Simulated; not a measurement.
**Scatterers in a linear Hg chain**

Wanted: T(E), conductance and thermopower of the chain with each of a few defects.

Program: an electronic-structure code. Level of theory: DFT PBE, plane waves, PAW; relaxation of a chain's period, in the first sound run; inputs show where later runs differ. Results are calculated unless marked as measured.

## 1. Set-up

The cell holds 1 atom: 1 Hg. Cell: a = 7.500 Å, b = 7.500 Å, c = 2.455 Å, α = 90.0°, β = 90.0°, γ = 90.0°. Vacuum lies along a and b. The structure's axis is c.

## 2. Relaxation of atoms and period

Band widths follow the bond lengths, so the chain is relaxed first. The atoms and the third cell vector are free; the box across stays fixed as vacuum. Moments are seeded so that a magnetic state can form if it lies lower. A Fermi-Dirac smearing is set since the result may be a metal. The pressure printed is a third of the stress's trace over the whole box, vacuum included; only the stress along the axis is relaxed.

Contents of input.yaml:

```yaml
crystal:
  lattice:
    - [7.5, 0.0, 0.0]
    - [0.0, 7.5, 0.0]
    - [0.0, 0.0, 2.4552]
  atoms:
    - { symbol: Hg, position: [0.5, 0.5, 0.0], spin: 0.5 }
magnetization:
  spin_polarized: true
kpoints:
  mp_grid: { grid: [1, 1, 33] }
scf:
  occupations: { method: fermi_dirac, width: 0.05 }
hamiltonian:
  xc: pbe
relax:
  cell: { fix: [a, b, alpha, beta, gamma] }
  max_steps: 60
```

Started as:

```bash
$ dft run input.yaml --threads 4 --pin off --max-ram 8192MiB --backend cpu --events-out ev --progress --plain --runs-dir out
```

Numbers of over 12 decimals in the logs are rounded to 6 here.

The log of the run:

```text
Engine: dft, x86_64-unknown-linux-gnu
Pseudopotentials: kind: paw
Pseudopotential: Hg, paw, valence charge 20, recommended cutoff 420 eV (normal), Hg.paw
Functional definition: PBE
  parameter kappa = 0.804
  parameter beta = 0.066725
  exchange = pbe_x(kappa = kappa, mu = beta*pi^2/3)
  correlation = pbe_c(beta = beta)
Crystal: 1 atoms, lattice volume = 138.105 Å³
Basis set: ecut = 420 eV, 2681 PW (Γ), exchange–correlation on 108×108×36 points (8 copies of the dense FFT grid, shifted against one another)
Bands: 15, of which v1, the nominal top of the filled ones, is band 10 counted from 1 (9 counted from 0)
Symmetry: 16 space group operations
Space group: P4/mmm (ITA 123), of the structure as read, at distance tolerance 5.2e-5 Å
Magnetic group: BNS 123.339 (UNI 999), of the structure as read, at distance tolerance 5.2e-5 Å
k-points: 17 of 33
Non-local potential: Hg, projectors of the file, l = 0: 3, l = 1: 2, l = 2: 2, l = 3: 1
PAW form: soft (Blöchl's): semilocal exchange-correlation on the pseudo side does not see the compensation charge
PAW one-centre angular grid: Hg, 590 points (default); XC on 64 Gauss nodes
Initial density: superposition of atomic densities (neutral atoms: chi_scale 0, normalization atom)
Starting moments: Σ|m| = 0.5 μB on 1 of 1 site
Initial wavefunctions: pseudopotential atomic-orbital guess
Functional: x = pbe(κ = 0.804, μ = 0.219515), c = pbe(β = 0.066725)
iter 1 solved again at ethr=6.18e-4 eV; its pass at ethr=3.10e-3 eV (dr2=1.24e-1 eV) is discarded
SCF iter   1: F=—  HF=-13812.595797 eV  |F-HF|=—  |Δ(HF+E_count)|=         —  Δρ=1.46e-2 (↑1.46e-2 ↓8.35e-3)  dr2=1.28e-1  dr2_m=1.45e-1  M=0.061 μB ∫|m|=0.061 μB  β_m=0.30  ethr=6.18e-4  ⟨swp⟩=1.0  Hψ=3574  notcnv=0
preconditioner: auto → LDOS  [metal: Δε(μ)=0.043 eV  Ē_g=11.232 eV  σ=0.050 eV  W_gap=0.21  n_scr=20 (ndim 8)  ℏωp=10.9 eV  f_vac=0.724  D(μ)=1.50/eV (n_scr^D=8)]
spin=Collinear: LDOS preconditioning applied to the charge; magnetization (m = ρ↑ − ρ↓) channel mixes plain (no charge-response kernel on spin).
SCF iter   2: F=—  HF=-13812.588179 eV  |F-HF|=—  |Δ(HF+E_count)|=   7.62e-3  Δρ=9.18e-3 (↑9.18e-3 ↓7.10e-3)  dr2=3.24e-2  dr2_m=7.42e-2  M=0.053 μB ∫|m|=0.053 μB  β_m=0.30  ethr=6.18e-4  ⟨swp⟩=2.6  Hψ=831  notcnv=0
SCF iter   3: F=—  HF=-13812.592867 eV  |F-HF|=—  |Δ(HF+E_count)|=   4.69e-3  Δρ=5.83e-3 (↑5.43e-3 ↓5.83e-3)  dr2=5.18e-3  dr2_m=3.78e-2  M=0.047 μB ∫|m|=0.047 μB  β_m=0.30  ethr=1.62e-4  ⟨swp⟩=2.4  Hψ=981  notcnv=0  defer=9
SCF iter   4: F=—  HF=-13812.597776 eV  |F-HF|=—  |Δ(HF+E_count)|=   4.91e-3  Δρ=3.95e-3 (↑3.95e-3 ↓3.88e-3)  dr2=2.24e-4  dr2_m=1.93e-2  M=0.041 μB ∫|m|=0.041 μB  β_m=0.30  ethr=2.59e-5  ⟨swp⟩=2.8  Hψ=983  notcnv=0  defer=16
SCF iter   5: F=—  HF=-13812.600120 eV  |F-HF|=—  |Δ(HF+E_count)|=   2.34e-3  Δρ=2.80e-3 (↑2.79e-3 ↓2.80e-3)  dr2=1.04e-4  dr2_m=9.86e-3  M=0.037 μB ∫|m|=0.037 μB  β_m=0.30  ethr=1.12e-6  ⟨swp⟩=2.1  Hψ=796  notcnv=0  defer=16
SCF iter   6: F=—  HF=-13812.601417 eV  |F-HF|=—  |Δ(HF+E_count)|=   1.30e-3  Δρ=2.00e-3 (↑2.00e-3 ↓1.99e-3)  dr2=6.41e-6  dr2_m=5.04e-3  M=0.033 μB ∫|m|=0.034 μB  β_m=0.30  ethr=5.21e-7  ⟨swp⟩=2.0  Hψ=848  notcnv=0  defer=16
SCF iter   7: F=—  HF=-13812.601978 eV  |F-HF|=—  |Δ(HF+E_count)|=   5.61e-4  Δρ=1.43e-3 (↑1.42e-3 ↓1.43e-3)  dr2=2.15e-6  dr2_m=2.58e-3  M=0.031 μB ∫|m|=0.031 μB  β_m=0.30  ethr=3.20e-8  ⟨swp⟩=2.5  Hψ=779  notcnv=0  defer=16
Mixer restart at iter 7: flushing history
spin-set hold released at iteration 7 (site moments contracting): the magnetisation degrees of freedom join the quasi-Newton model from the next iteration; the mixer history was flushed
SCF iter   8: F=—  HF=-13812.602267 eV  |F-HF|=—  |Δ(HF+E_count)|=   2.89e-4  Δρ=1.02e-3 (↑1.02e-3 ↓1.02e-3)  dr2=1.26e-6  dr2_m=1.32e-3  M=0.028 μB ∫|m|=0.028 μB  β_m=0.65  ethr=1.08e-8  ⟨swp⟩=2.1  Hψ=746  notcnv=0  defer=16
SCF iter   9: F=—  HF=-13812.602588 eV  |F-HF|=—  |Δ(HF+E_count)|=   3.21e-4  Δρ=3.09e-5 (↑2.92e-5 ↓3.09e-5)  dr2=1.30e-7  dr2_m=1.13e-6  M=0.019 μB ∫|m|=0.021 μB  β_m=0.82  ethr=6.29e-9  ⟨swp⟩=3.1  Hψ=1028  notcnv=0  defer=16
SCF iter  10: F=—  HF=-13812.602546 eV  |F-HF|=—  |Δ(HF+E_count)|=   4.22e-5  Δρ=2.72e-5 (↑2.44e-5 ↓2.72e-5)  dr2=4.89e-8  dr2_m=8.34e-7  M=0.016 μB ∫|m|=0.017 μB  β_m=0.91  ethr=5.00e-10  ⟨swp⟩=5.0  Hψ=1686  notcnv=0
SCF iter  11: F=—  HF=-13812.602558 eV  |F-HF|=—  |Δ(HF+E_count)|=   1.23e-5  Δρ=2.09e-5 (↑2.09e-5 ↓1.62e-5)  dr2=2.86e-7  dr2_m=3.75e-7  M=0.010 μB ∫|m|=0.011 μB  β_m=0.96  ethr=2.45e-10  ⟨swp⟩=5.3  Hψ=1767  notcnv=0
SCF iter  12: F=—  HF=-13812.602567 eV  |F-HF|=—  |Δ(HF+E_count)|=   8.75e-6  Δρ=5.92e-6 (↑3.38e-6 ↓5.92e-6)  dr2=8.51e-8  dr2_m=1.09e-8  M=0.001 μB ∫|m|=0.001 μB  β_m=0.98  ethr=2.45e-10  ⟨swp⟩=2.1  Hψ=1996  notcnv=0
SCF iter  13: F=—  HF=-13812.602567 eV  |F-HF|=—  |Δ(HF+E_count)|=   4.40e-8  Δρ=1.30e-6 (↑1.30e-6 ↓8.91e-7)  dr2=5.45e-9  dr2_m=8.11e-10  M=0.000 μB ∫|m|=0.000 μB  β_m=0.99  ethr=2.45e-10  ⟨swp⟩=4.1  Hψ=1480  notcnv=0
SCF iter  14: F=—  HF=-13812.602567 eV  |F-HF|=—  |Δ(HF+E_count)|=   1.36e-8  Δρ=4.03e-7 (↑4.03e-7 ↓2.82e-7)  dr2=6.07e-10  dr2_m=6.80e-11  M=0.000 μB ∫|m|=0.000 μB  β_m=0.99  ethr=2.73e-11  ⟨swp⟩=3.6  Hψ=1220  notcnv=0
SCF iter  15: F=-13812.602567 eV  HF=-13812.602567 eV  |F-HF|=0.00e0  |Δ(HF+E_count)|=   1.77e-9  Δρ=4.93e-8 (↑4.93e-8 ↓3.99e-8)  dr2=5.42e-12  dr2_m=9.30e-13  M=0.000 μB ∫|m|=0.000 μB  ethr=3.04e-12  ⟨swp⟩=3.1  Hψ=1203  notcnv=0
WARN: the starting moments were not kept: the SCF closed with an absolute magnetisation of 1.7e-5 μB, where they sum to 0.5 μB in size (1 site). That is at most 0.1 of that sum. Measured as dr2_m measures the in/out step, that magnetisation stands 1.4e-11 eV from none, at or under the dr2_threshold of 1.0e-7 eV: it is no larger than a step whose dr2_m would equal this threshold. The system may hold no moment; this SC [...]
SCF 1 converged in 15 iterations: F = -13812.602567 eV  dr2 = 5.42e-12
  greatest PAW one-centre occupation: 1.000 electrons in one spin orbital (limit 2), on the Hg atom at site 0 (counted from 0), in its partial waves of l = 0
relax step   1: F+E_penalty+E_count = -13812.60256729 eV  Δ(F+E_penalty+E_count) = +0.000e0 eV  max|allowed force component| = 0.000e0 eV/Å  Δτ_max = 0.0000 Å  P = +3.180 GPa  Ω = 138.105 Å³  fix = [a, b, alpha, beta, gamma]  reactions: a -0.022, b -0.022 GPa  (15 SCF iters, dr2 threshold 1.00e-7 eV, accepted)
Crystal: 1 atoms, lattice volume = 144.838 Å³
[...]
relax step  14: F+E_penalty+E_count = -13813.33089277 eV  Δ(F+E_penalty+E_count) = -2.098e-3 eV  max|allowed force component| = 0.000e0 eV/Å  Δτ_max = 0.0000 Å  P = -0.040 GPa  Ω = 192.842 Å³  fix = [a, b, alpha, beta, gamma]  reactions: a -0.090, b -0.090 GPa  stress off target by 6.13e-2 GPa on what of the cell is left free  SCF on the basis re-selected at this cell (its energy is not comparable with the rows above)  (13 SCF iters)
relax step  15: F+E_penalty+E_count = -13813.33148760 eV  Δ(F+E_penalty+E_count) = -5.948e-4 eV  max|allowed force component| = 0.000e0 eV/Å  Δτ_max = 0.0000 Å  P = -0.048 GPa  Ω = 195.180 Å³  energy of the carried Pulay correction = -9.508e-5 eV  fix = [a, b, alpha, beta, gamma]  reactions: a -0.089, b -0.089 GPa  (6 SCF iters, dr2 threshold 9.40e-9 eV, accepted)
relax step  16: F+E_penalty+E_count = -13813.33174074 eV  Δ(F+E_penalty+E_count) = -2.531e-4 eV  max|allowed force component| = 0.000e0 eV/Å  Δτ_max = 0.0000 Å  P = -0.057 GPa  Ω = 198.129 Å³  energy of the carried Pulay correction = -2.125e-4 eV  fix = [a, b, alpha, beta, gamma]  reactions: a -0.088, b -0.088 GPa  (6 SCF iters, accepted)
relax step  17: F+E_penalty+E_count = -13813.33173029 eV  Δ(F+E_penalty+E_count) = +1.045e-5 eV  max|allowed force component| = 0.000e0 eV/Å  Δτ_max = 0.0000 Å  P = -0.058 GPa  Ω = 198.924 Å³  energy of the carried Pulay correction = -2.436e-4 eV  fix = [a, b, alpha, beta, gamma]  reactions: a -0.088, b -0.088 GPa  (6 SCF iters, accepted)
iter 1 solved again at ethr=1.82e-8 eV; its pass at ethr=3.10e-3 eV (dr2=3.64e-6 eV) is discarded
SCF iter   1: F=—  HF=-13813.329487 eV  |F-HF|=—  |Δ(HF+E_count)|=         —  Δρ=6.09e-5 (↑6.09e-5 ↓6.09e-5)  dr2=1.37e-6  dr2_m=1.92e-13  M=0.000 μB ∫|m|=0.000 μB  β_m=0.30  ethr=1.82e-8  ⟨swp⟩=4.0  Hψ=4144  notcnv=0
preconditioner: auto → none  [insulator: Δε(μ)=3.196 eV  Ē_g=9.738 eV  σ=0.050 eV  W_gap=1.00  n_scr=14 (ndim 8)  ℏωp=9.1 eV  f_vac=0.733  D(μ)=0.00/eV (n_scr^D=0)  ε∞_Penn≈1.9]
SCF iter   2: F=—  HF=-13813.330629 eV  |F-HF|=—  |Δ(HF+E_count)|=   1.14e-3  Δρ=4.24e-5 (↑4.24e-5 ↓4.24e-5)  dr2=4.79e-7  dr2_m=8.89e-14  M=0.000 μB ∫|m|=0.000 μB  β_m=0.48  ethr=6.84e-9  ⟨swp⟩=2.0  Hψ=842  notcnv=0
SCF iter   3: F=—  HF=-13813.331732 eV  |F-HF|=—  |Δ(HF+E_count)|=   1.10e-3  Δρ=1.22e-5 (↑1.22e-5 ↓1.22e-5)  dr2=7.97e-8  dr2_m=1.45e-14  M=0.000 μB ∫|m|=0.000 μB  β_m=0.64  ethr=2.40e-9  ⟨swp⟩=3.0  Hψ=912  notcnv=0
SCF iter   4: F=—  HF=-13813.331833 eV  |F-HF|=—  |Δ(HF+E_count)|=   1.01e-4  Δρ=3.42e-6 (↑3.42e-6 ↓3.42e-6)  dr2=2.85e-8  dr2_m=9.35e-16  M=0.000 μB ∫|m|=0.000 μB  β_m=0.82  ethr=3.98e-10  ⟨swp⟩=3.0  Hψ=912  notcnv=0
SCF iter   5: F=—  HF=-13813.331864 eV  |F-HF|=—  |Δ(HF+E_count)|=   3.04e-5  Δρ=4.53e-7 (↑4.53e-7 ↓4.53e-7)  dr2=4.05e-9  dr2_m=3.39e-17  M=0.000 μB ∫|m|=0.000 μB  β_m=0.79  ethr=1.43e-10  ⟨swp⟩=3.0  Hψ=912  notcnv=0
SCF iter   6: F=—  HF=-13813.331864 eV  |F-HF|=—  |Δ(HF+E_count)|=   1.34e-7  Δρ=1.02e-7 (↑1.02e-7 ↓1.02e-7)  dr2=2.12e-10  dr2_m=5.46e-18  M=0.000 μB ∫|m|=0.000 μB  β_m=0.89  ethr=2.02e-11  ⟨swp⟩=2.0  Hψ=672  notcnv=0
SCF iter   7: F=—  HF=-13813.331945 eV  |F-HF|=—  |Δ(HF+E_count)|=   8.10e-5  Δρ=3.60e-7 (↑3.60e-7 ↓3.60e-7)  dr2=2.92e-9  dr2_m=1.77e-19  M=0.000 μB ∫|m|=0.000 μB  β_m=0.89  ethr=1.06e-12  ⟨swp⟩=4.0  Hψ=986  notcnv=0
SCF iter   8: F=—  HF=-13813.331945 eV  |F-HF|=—  |Δ(HF+E_count)|=  2.76e-10  Δρ=3.46e-7 (↑3.46e-7 ↓3.46e-7)  dr2=2.68e-9  dr2_m=1.90e-19  M=0.000 μB ∫|m|=0.000 μB  β_m=0.94  ethr=1.06e-12  ⟨swp⟩=1.7  Hψ=534  notcnv=0
SCF iter   9: F=—  HF=-13813.331945 eV  |F-HF|=—  |Δ(HF+E_count)|=  9.66e-10  Δρ=2.61e-7 (↑2.61e-7 ↓2.61e-7)  dr2=1.50e-9  dr2_m=1.59e-19  M=0.000 μB ∫|m|=0.000 μB  β_m=0.97  ethr=1.06e-12  ⟨swp⟩=2.3  Hψ=702  notcnv=0
SCF iter  10: F=—  HF=-13813.331945 eV  |F-HF|=—  |Δ(HF+E_count)|=  7.77e-10  Δρ=2.22e-7 (↑2.22e-7 ↓2.22e-7)  dr2=1.13e-9  dr2_m=5.35e-20  M=0.000 μB ∫|m|=0.000 μB  β_m=0.99  ethr=1.06e-12  ⟨swp⟩=2.0  Hψ=544  notcnv=0
SCF iter  11: F=—  HF=-13813.331945 eV  |F-HF|=—  |Δ(HF+E_count)|=   1.00e-9  Δρ=6.54e-8 (↑6.54e-8 ↓6.54e-8)  dr2=9.80e-11  dr2_m=1.58e-21  M=0.000 μB ∫|m|=0.000 μB  β_m=0.99  ethr=1.06e-12  ⟨swp⟩=2.0  Hψ=714  notcnv=0
SCF iter  12: F=-13813.331945 eV  HF=-13813.331945 eV  |F-HF|=1.82e-12  |Δ(HF+E_count)|=  9.64e-11  Δρ=1.19e-8 (↑1.19e-8 ↓1.19e-8)  dr2=3.17e-12  dr2_m=1.43e-22  M=0.000 μB ∫|m|=0.000 μB  ethr=1.00e-12  ⟨swp⟩=4.0  Hψ=2052  notcnv=0
the starting moments were not kept: the SCF closed with an absolute magnetisation of 3.3e-12 μB, where they sum to 0.5 μB in size (1 site). That is at most 0.1 of that sum. Measured as dr2_m measures the in/out step, that magnetisation stands 0 eV from none, at or under the dr2_threshold of 1.0e-11 eV: it is no larger than a step whose dr2_m would equal this threshold.
SCF 18 converged in 12 iterations: F = -13813.331945 eV  dr2 = 3.17e-12
relax step  18: F+E_penalty+E_count = -13813.33194507 eV  Δ(F+E_penalty+E_count) = -2.148e-4 eV  max|allowed force component| = 0.000e0 eV/Å  Δτ_max = 0.0000 Å  P = -0.059 GPa  Ω = 198.924 Å³  fix = [a, b, alpha, beta, gamma]  reactions: a -0.089, b -0.089 GPa  stress off target by 7.91e-4 GPa on what of the cell is left free  SCF on the basis re-selected at this cell (its energy is not comparable with the rows above)  (12 SCF iters)
basis re-selected at this cell: Δ(F+E_penalty+E_count) = -2.148e-4 eV, ΔP = -0.001 GPa vs the last step (what re-selecting the basis moved, of the pressure what is left beyond the Pulay correction that the steps carried, after the strain that the cell walked since its last selection, with what the two solves' SCF thresholds leave and, on support functions, any second-order correction that the steps lacked; it is no measure of the basis error at this ecutwfc). This SCF's stress stands 7.91e-4 GPa from its target on what of the cell is left free (relax.cell.stress_tol is 5.00e-2 GPa) and its largest allowed force component is 0.00e0 eV/Å (relax.f_tol is 1.00e-2 eV/Å): [rest of the remark cut]
SCF converged after 12 iterations
Magnetization: 0.0000 μB (10.0000 up, 10.0000 down)
Absolute magnetization: 0.0000 μB (∫|ρ↑−ρ↓|, with the PAW one-centre terms)
Spin contamination: 0.0000 ħ² per cell (⟨S²⟩ above its minimum at these occupations)
Per-site moments (μB) at R_I (Å): [(-5.74553031223387e-13, 1.458775)]
Free energy (F): -13813.331945 eV
Harris-Foulkes:  -13813.331945 eV  (|F-HF|=1.82e-12)
Internal energy: -13813.331945 eV  (E = F + TS)
E sigma→0 (E₀):  -13813.331945 eV
Fermi energy:    -1.770724 eV
--- Per-component energies (eV) ---
  E_band       = -703.959911
  E_kinetic    = 605.384738
  E_local      = -5778.315316  (includes V_loc(G=0)·N_el)
  E_nonlocal   = 73.145981
  E_hartree    = 2551.592903
  E_xc         = -219.689040
  E_vxc        = -260.956048  (∫ρ·V_xc dr)
  E_paw        = -9946.596143  (= ΣΔE_a)
  E_vpaw       = -446.405848  (= ΣTr[D̂ρ^β])
  E_aug_tail   = 0.000928  (compensation charges beyond the density's cutoff)
  E_ewald      = -1098.855996
  E_smearing   = -0.000000  (= −TS)
  E_closure    = 0.000000  (closes the sum)
  Σ components = -13813.331945   (vs F -13813.331945, Δ=0.00e0)
--- Forces (eV/Å), atoms counted from 1 ---
  atom   1  Hg     0.00000000     0.00000000     0.00000000
  max |Σ_I F_I| component: 5.05e-29 eV/Å
--- Stress (GPa, compression-positive) ---
       -0.088758       0.000000       0.000000
        0.000000      -0.088758       0.000000
        0.000000       0.000000      -0.000791
  P = ⅓ Tr σ = -0.0594 GPa (-0.594 kbar)
--- Relaxed structure (15 steps of the walk, 15 accepted, 3 SCFs on fresh bases) ---
  F+E_penalty+E_count = -13813.33194507 eV   max|allowed force component| = 0.000e0 eV/Å   (the final SCF, on the basis selected at the relaxed cell)
  cell:  # Å, volume = 198.9238 Å³
    - [7.5, 0.0, 0.0]
    - [0.0, 7.5, 0.0]
    - [0.0, 0.0, 3.536424]
  atoms:
    - { symbol: Hg, position: [0.5, 0.5, 0.0] }
```

Elapsed: 20 s, on 4 threads of Intel Xeon Platinum 8259CL at 2.50GHz (Skylake/Cascade Lake), shared host; peak memory 0.53 GiB; 73 s of CPU time.

The steps of the relaxation:

```
step  energy less that of the first step (eV)  largest force component (eV/Å)  pressure (GPa)  volume (Å³)
   1                                   0.0000                          0.0000            3.18       138.10
   2                                  -0.2904                          0.0000            1.63       144.84
   3                                  -0.4598                          0.0000            1.02       151.57
   4                                  -0.5712                          0.0000            0.60       158.48
   5                                  -0.6316                          0.0000            0.19       165.38
   6                                  -0.6432                          0.0000           -0.12       170.24
   7                                  -0.6433                          0.0000           -0.10       169.94
  8*                                  -0.6770                          0.0000            0.23       169.94
   9                                  -0.6979                          0.0000            0.13       174.58
  10                                  -0.7160                          0.0000            0.04       181.32
  11                                  -0.7247                          0.0000           -0.02       188.22
  12                                  -0.7262                          0.0000           -0.06       192.37
  13                                  -0.7262                          0.0000           -0.06       192.84
 14*                                  -0.7283                          0.0000           -0.04       192.84
  15                                  -0.7289                          0.0000           -0.05       195.18
  16                                  -0.7292                          0.0000           -0.06       198.13
  17                                  -0.7292                          0.0000           -0.06       198.92
 18*                                  -0.7294                          0.0000           -0.06       198.92
```

Relaxation steps marked * repeat the geometry before them on a plane-wave basis chosen anew for their cell, so energy and pressure can jump there.

```
cell as run  before  after   change
      c (Å)   2.455  3.536  +44.0 %
```

The relaxed structure:

```
Hg
1.0
     7.50000    0.00000    0.00000
     0.00000    7.50000    0.00000
     0.00000    0.00000    3.53642
Hg
1
Direct
  0.50000 0.50000 0.00000
```

This step gave:

* cell length along the wire: 3.536 Å

The cell's length comes to 3.536 Å with no moment. That is +44 % against the start, more than a small adjustment.

The cell grew by 44.0 % in its periodic edges.

[end of part 1 of 4]

[Logs are printed without paths, hosts, clocks, repeated set-up lines and the standing remarks that a program may print on its own settings, such as how far it seeks lower states.]

[Hosts, paths, dates, database ids (printed as entryN), source tags and the programs' standing remarks are cut or masked in the printed files.]
